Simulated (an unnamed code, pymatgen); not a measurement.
# What cell gives these lines?

Radiation: Cu Kα1 X-rays, λ = 1.54056 Å. One phase. Its formula is ScTi3Sn2. Its calculated density is 5.52 g/cm³.

Calculated pattern (pymatgen): kinematic powder X-ray diffraction, neutral independent atoms without anomalous dispersion, Lorentz-polarisation factor of an unpolarised beam without monochromator, isotropic B of 0.34 Å² (Sn), 0.36 Å² (Ti) and 0.44 Å² (Sc). The library's third form-factor coefficient of Sn was corrected from 2.118 to 2.78. Listed are the 25 strongest lines between 5° and 80°.

2θ in degrees (relative intensity): 18.293 (42), 18.769 (17), 26.326 (1.4), 31.962 (39), 37.073 (2.1), 37.324 (100), 38.067 (26), 41.868 (30), 42.544 (9.3), 49.740 (5.8), 50.529 (20), 53.624 (0.6), 54.186 (1.0), 56.962 (7.0), 58.573 (0.8), 60.527 (22), 64.307 (5.1), 66.822 (13), 68.297 (15), 69.937 (2.0), 70.098 (2.8), 70.580 (7.0), 71.381 (5.4), 73.149 (0.3), 79.579 (15)

Find the lattice, the cell and the symmetry.

A cell with hexagonal axes accounts for every line: 1/d² = 4(h² + hk + k²)/(3a²) + l²/c². Least squares over the listed lines gives 4/(3a²) = 0.042585 and 1/c² = 0.044812 Å⁻².

```
2θ (°)  1/d² obs  hkl  1/d² calc
18.293   0.04259  100    0.04259
18.769   0.04481  001    0.04481
26.326   0.08740  101    0.08740
31.962   0.12775  110    0.12776
37.073   0.17034  200    0.17034
37.324   0.17257  111    0.17257
38.067   0.17925  002    0.17925
41.868   0.21515  201    0.21515
42.544   0.22183  102    0.22183
49.740   0.29810  210    0.29810
50.529   0.30701  112    0.30700
53.624   0.34291  211    0.34291
54.186   0.34959  202    0.34959
56.962   0.38326  300    0.38327
58.573   0.40331  003    0.40331
60.527   0.42808  301    0.42808
64.307   0.47735  212    0.47735
66.822   0.51102  220    0.51102
```

(The table shows the first 18 lines; the rest index alike.) Cell: a = 5.5955 Å, c = 4.7239 Å; volume 128.1 Å³.

In the true structure no condition holds for general hkl: the lattice is primitive. The space group sets no further condition on zones or rows. Absences alone leave P3, P-3, P312, P321, P3m1, P31m, P-31m, P-3m1, P6, P-6, P6/m, P622, P6mm, P-6m2, P-62m and P6/mmm; intensities must choose among them.

Z = ρV/(1.6605 M) = 5.52 × 128.1/(1.6605 × 425.98) = 1.00, so Z = 1.

Structure used (ScTi3Sn2, P6/mmm (no. 191)):

| site | atom | x | y | z |
| --- | --- | --- | --- | --- |
| 2c | Sn | 2/3 | 1/3 | 0 |
| 3g | Ti | 0 | 1/2 | 1/2 |
| 1a | Sc | 0 | 0 | 0 |

The structure is made up (other elements in a known structure type) and was relaxed with DFT (PBE) in that symmetry; it need not be stable.

What the underlying runs cost (ScTi3Sn2), all on 4 threads of Arm Neoverse V2, shared host:

| program | run | level | atoms | k-mesh | cutoff | wall time |
| --- | --- | --- | --- | --- | --- | --- |
| pymatgen | X-ray powder pattern | – | – | – | – | 1.2 s |
| unnamed code | cell relaxation | PBE | 6 | 5×5×7 | 420 eV | 17 s |

[Logs are printed without paths, hosts, clocks, repeated set-up lines and the standing remarks that a program may print on its own settings, such as how far it seeks lower states.]

[A formula made up here can match a known compound.]
